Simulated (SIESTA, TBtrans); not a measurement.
# Transport through 9 atomic layers of AlAs(001), As-terminated, between Fe(100) leads (relaxed at zero bias, lead layers held), part 2 of 4

A study of how the conductance of 9 atomic layers of AlAs(001), As-terminated, between Fe(100) leads (relaxed at zero bias, lead layers held) changes with the level of theory. The current runs along the third cell vector; the first and last atoms are layers of the leads.

SIESTA 5.4.2 and TBtrans 5.4.2; PBE, numerical atomic orbitals (DZP), PseudoDojo norm-conserving files converted to PSML; other levels are named step by step (the session's first sound run).

So far. Step 2 (Relaxation with the leads held): The path lists 3 of the run's 4 geometries; the energy of the last one is missing from the table. From the first geometry to the last the energy changes by -0.0634 eV. Step 3 (The electrode): SIESTA lists orbital radii in bohr. The longest on the lead's atoms, 6.58 bohr, is 3.48 Å, so two such orbitals overlap up to 6.96 Å; the nearest atoms of layers two apart are 10.11 Å apart.

## (4) The junction at zero bias, case PBE, DZP, periodic

This step: PBE, numerical atomic orbitals (DZP), PseudoDojo norm-conserving files converted to PSML; periodic run of the junction (SIESTA 5.4.2).

System of this step: 9 atomic layers of AlAs(001), As-terminated, between Fe(100) leads as built, then relaxed. The cell holds 43 atoms: 34 Fe, 5 As and 4 Al. Cell: a = 4.002 Å, b = 4.002 Å, c = 37.515 Å, α = 90.0°, β = 90.0°, γ = 90.0°. Regions: left electrode layer, 12 atoms (12 Fe); scattering region, 19 atoms (10 Fe, 5 As and 4 Al); right electrode layer, 12 atoms (12 Fe). The structure's axis is c.

The junction runs as a periodic cell, and its Hamiltonian is saved for the transmission.

DEV.fdf reads:

```
SystemLabel DEV
NumberOfAtoms 43
NumberOfSpecies 3
%block ChemicalSpeciesLabel
  1 26 Fe
  2 33 As
  3 13 Al
%endblock ChemicalSpeciesLabel
LatticeConstant 1.0 Ang
%block LatticeVectors
  4.002224 0.000000 0.000000
  0.000000 4.002224 0.000000
  0.000000 0.000000 37.514556
%endblock LatticeVectors
AtomicCoordinatesFormat Ang
%block AtomicCoordinatesAndAtomicSpecies
  0.000000 0.000000 0.707500 1
  2.001112 2.001112 0.707500 1
  2.001112 0.000000 2.122500 1
  0.000000 2.001112 2.122500 1
  0.000000 0.000000 3.537500 1
  2.001112 2.001112 3.537500 1
  2.001112 0.000000 4.952500 1
  0.000000 2.001112 4.952500 1
  0.000000 0.000000 6.367500 1
  2.001112 2.001112 6.367500 1
  2.001112 0.000000 7.782500 1
  0.000000 2.001112 7.782500 1
  0.000000 0.000000 9.188491 1
  2.001112 2.001112 9.187571 1
  2.001112 0.000000 10.611694 1
  0.000000 2.001112 10.654998 1
  0.000000 0.000000 12.212506 2
  2.001112 0.000000 13.720905 3
  2.001112 2.001112 15.145440 2
  0.000000 2.001112 16.599780 3
  0.000000 0.000000 18.049361 2
  2.001112 0.000000 19.499786 3
  2.001112 2.001112 20.954330 2
  0.000000 2.001112 22.378866 3
  0.000000 0.000000 23.887331 2
  2.001112 0.000000 25.444869 1
  0.000000 2.001112 25.486941 1
  0.000000 0.000000 26.910763 1
  2.001112 2.001112 26.911615 1
  2.001112 0.000000 28.321822 1
  0.000000 2.001112 28.324469 1
  0.000000 0.000000 29.732056 1
  2.001112 2.001112 29.732056 1
  2.001112 0.000000 31.147056 1
  0.000000 2.001112 31.147056 1
  0.000000 0.000000 32.562056 1
  2.001112 2.001112 32.562056 1
  2.001112 0.000000 33.977056 1
  0.000000 2.001112 33.977056 1
  0.000000 0.000000 35.392056 1
  2.001112 2.001112 35.392056 1
  2.001112 0.000000 36.807056 1
  0.000000 2.001112 36.807056 1
%endblock AtomicCoordinatesAndAtomicSpecies
%block DM.InitSpin
  1 2.50
  2 2.50
  3 2.50
  4 2.50
  5 2.50
  6 2.50
  7 2.50
  8 2.50
  9 2.50
  10 2.50
  11 2.50
  12 2.50
  13 2.50
  14 2.50
  15 2.50
  16 2.50
  26 2.50
  27 2.50
  28 2.50
  29 2.50
  30 2.50
  31 2.50
  32 2.50
  33 2.50
  34 2.50
  35 2.50
  36 2.50
  37 2.50
  38 2.50
  39 2.50
  40 2.50
  41 2.50
  42 2.50
  43 2.50
%endblock DM.InitSpin
XC.Functional GGA
XC.Authors PBE
PAO.BasisSize DZP
PAO.EnergyShift 0.01 Ry
PAO.SplitNorm 0.15
Mesh.Cutoff 300 Ry
ElectronicTemperature 300 K
Spin polarized
MaxSCFIterations 200
SCF.MustConverge true
SCF.DM.Tolerance 0.0001
SCF.H.Tolerance 0.001 eV
SCF.Mixer.Method Pulay
SCF.Mixer.Weight 0.05
SCF.Mixer.History 10
WriteMullikenPop 1
%block kgrid.MonkhorstPack
  6 0 0 0.0
  0 6 0 0.0
  0 0 2 0.0
%endblock kgrid.MonkhorstPack
%block TS.Elecs
  Left
  Right
%endblock TS.Elecs
%block TS.Elec.Left
  HS ELEC.TSHS
  DM-init bulk
  chemical-potential Left
  semi-inf-direction -A3
  electrode-position 1
  bulk true
  Eta 0.0001 eV
  Out-of-core true
  tbt.Out-of-core false
%endblock TS.Elec.Left
%block TS.Elec.Right
  HS ELEC.TSHS
  DM-init bulk
  chemical-potential Right
  semi-inf-direction +A3
  electrode-position end -1
  bulk true
  Eta 0.0001 eV
  Out-of-core true
  tbt.Out-of-core false
%endblock TS.Elec.Right
%block TS.ChemPots
  Left
  Right
%endblock TS.ChemPots
%block TS.ChemPot.Left
  mu V/2
  contour.eq
    begin
      C-Left
      T-Left
    end
%endblock TS.ChemPot.Left
%block TS.Contour.C-Left
  part circle
  from -110.0 eV + V/2 to -10 kT + V/2
  points 40
  method g-legendre
%endblock TS.Contour.C-Left
%block TS.Contour.T-Left
  part tail
  from prev to inf
  points 10
  method g-fermi
%endblock TS.Contour.T-Left
%block TS.ChemPot.Right
  mu -V/2
  contour.eq
    begin
      C-Right
      T-Right
    end
%endblock TS.ChemPot.Right
%block TS.Contour.C-Right
  part circle
  from -110.0 eV - V/2 to -10 kT - V/2
  points 40
  method g-legendre
%endblock TS.Contour.C-Right
%block TS.Contour.T-Right
  part tail
  from prev to inf
  points 10
  method g-fermi
%endblock TS.Contour.T-Right
TS.Elecs.Neglect.Principal true
TS.Contours.Eq.Pole 2.5 eV
%block TS.Contours.nEq
  neq
%endblock TS.Contours.nEq
%block TS.Contour.nEq.neq
  part line
  from -|V|/2 - 5 kT to |V|/2 + 5 kT
  delta 0.02 eV
  method mid-rule
%endblock TS.Contour.nEq.neq
Diag.ParallelOverK true
SaveElectrostaticPotential true
DM.UseSaveDM true
SolutionMethod diagon
TS.HS.Save true
```

Started as:

```bash
OMP_NUM_THREADS=1 mpirun -n 4 siesta DEV.fdf > periodic.scf0.out
```

What it wrote:

```text
[set-up: chosen lines alone; mixer, timer, moment and ruler lines and repeats of a warning are left out throughout]
                           *  WELCOME TO SIESTA  *
reinit: Reading from file DEV.fdf
reinit: System Label: DEV
Semicore shell(s) with  8 electrons included in the valence for Fe
Semicore shell(s) with 10 electrons included in the valence for As
# WARNING: This information might be incomplete!
siesta: System type = bulk
initatomlists: Number of atoms, orbitals, and projectors:     43   788   774
redata: Spin configuration                          = collinear
redata: Mesh Cutoff                                 =   300.0000 Ry
redata: Max. number of SCF Iter                     =      200
Total number of electrons:   631.000000
siesta: k-grid: Number of k-points = 46
Attempting to read DM from file... Failed...
InitMesh: MESH = 48 x 48 x 400 = 921600
InitMesh: Mesh cutoff (required, used) =   300.000   314.212 Ry
[...]
iscf     Eharris(eV)        E_KS(eV)     FreeEng(eV)     dDmax    Ef(eV) dHmax(eV)
   scf:    1  -129992.332604  -130441.117475  -130441.195676  0.602768 -2.243407 45.128654
   scf:    2  -126376.228702  -129210.310577  -129210.391506  0.262252 -3.271006241.395289
   scf:    3  -125111.690355  -129471.643289  -129471.738492  0.486450 -2.923796247.096677
   scf:    4  -130570.362072  -130446.235468  -130446.311620  0.174450 -3.108363 57.278891
   scf:    5  -130363.403322  -130487.064551  -130487.149590  0.269115 -3.242411 64.349867
   scf:    6  -130543.196001  -130553.226380  -130553.317160  0.115329 -3.262346 14.496801
   scf:    7  -130552.139155  -130562.228286  -130562.323500  0.133326 -3.509396 29.464532
   scf:    8  -130576.584029  -130580.965957  -130581.065832  0.105778 -3.710173 19.541296
   scf:    9  -130608.118744  -130601.586701  -130601.686188  0.087818 -4.150454  7.239947
   scf:   10  -130605.151858  -130604.876184  -130604.976751  0.042196 -4.200973  7.162580
   scf:   11  -130605.254071  -130605.650999  -130605.754088  0.018502 -4.240657  5.497156
   scf:   12  -130606.434589  -130606.131064  -130606.234509  0.009684 -4.251445  3.166643
[... 39 further cycles ...]
   scf:   52  -130606.787111  -130606.787098  -130606.885206  0.000454 -4.281165  0.006302
   scf:   53  -130606.787061  -130606.787080  -130606.885200  0.000087 -4.281146  0.004504
   scf:   54  -130606.787082  -130606.787081  -130606.885202  0.000029 -4.281144  0.004338
   scf:   55  -130606.787079  -130606.787080  -130606.885204  0.000065 -4.281120  0.002927
   scf:   56  -130606.787157  -130606.787117  -130606.885227  0.000262 -4.281051  0.003681
   scf:   57  -130606.787152  -130606.787133  -130606.885238  0.000335 -4.281056  0.001833
   scf:   58  -130606.787137  -130606.787135  -130606.885241  0.000170 -4.281035  0.002408
   scf:   59  -130606.787132  -130606.787133  -130606.885241  0.000033 -4.281010  0.001729
   scf:   60  -130606.787128  -130606.787131  -130606.885242  0.000220 -4.280953  0.002083
   scf:   61  -130606.787123  -130606.787127  -130606.885243  0.000118 -4.280949  0.001040
   scf:   62  -130606.787123  -130606.787125  -130606.885242  0.000053 -4.280947  0.001172
   scf:   63  -130606.787119  -130606.787122  -130606.885242  0.000089 -4.280950  0.000872
SCF Convergence by DM+H criterion
max |DM_out - DM_in|         :     0.0000887682
max |H_out - H_in|      (eV) :     0.0008722316
SCF cycle converged after 63 iterations
[...]
siesta: E_KS(eV) =          -130606.7871
[...]
Max    0.254403    constrained
[...]
[... cut ...]
[...]
siesta: Final energy (eV):
siesta:  Band Struct. =  -21968.688238
siesta:       Kinetic =   63807.954639
siesta:       Hartree =  382775.208883
siesta:         Edftu =       0.000000
siesta:       Eso     =       0.000000
siesta:    Ext. field =       0.000000
siesta:         Exch. =  -18741.407069
siesta:         Corr. =   -1072.420390
siesta:     Bulk bias =       0.000000
siesta:   Exch.-corr. =  -19813.827459
siesta:  Ion-electron = -832495.850522
siesta:       Ion-ion =  275119.727338
siesta:       Ekinion =       0.000000
siesta: D3 dispersion =       0.000000
siesta:         Total = -130606.787122
siesta:         Fermi =      -4.280950
[...]
WARNING: BASIS_ENTHALPY and BASIS_HARRIS_ENTHALPY files are deprecated. They will be removed in future releases.
[...]
Job completed
Job completed
```

Wall time 89 min (4 MPI ranks of Intel Xeon Platinum 8175M at 2.50GHz (Skylake/Cascade Lake), shared host); peak memory 2 GiB.

This step gave:

```
free energy  : -130606.8852 eV
Fermi energy : -4.281 eV
orbitals     : 788
```

Mulliken moment by element, in μB:

```
element  atoms   mean  spread (r.m.s.)  least  largest
     Fe     34   2.31             0.16   2.19     2.73
     As      5  -0.04             0.05  -0.10     0.01
     Al      4   0.02             0.01   0.00     0.03
```

The atoms farthest from the mean of their element:

```
atom        x, y, z (Å)  Mulliken moment (μB)
Fe15  2.00, 0.00, 10.61                  2.73
Fe27  0.00, 2.00, 25.49                  2.72
Fe16  0.00, 2.00, 10.65                  2.67
Fe26  2.00, 0.00, 25.44                  2.67
Fe29  2.00, 2.00, 26.91                  2.45
Fe14   2.00, 2.00, 9.19                  2.44
Fe42  2.00, 0.00, 36.81                  2.19
Fe43  0.00, 2.00, 36.81                  2.19
```

This run is periodic; the leads' self-energies come in only at the next step.

(Continued in part 3 of 4.)

[Logs are printed without paths, hosts, clocks, repeated set-up lines and the standing remarks that a program may print on its own settings, such as how far it seeks lower states.]

[Hosts, paths, dates, database ids (printed as entryN), source tags and the programs' standing remarks are cut or masked in the printed files.]

[The hand estimate by Mott's formula is printed only where it lies within 25 % of the full integral.]
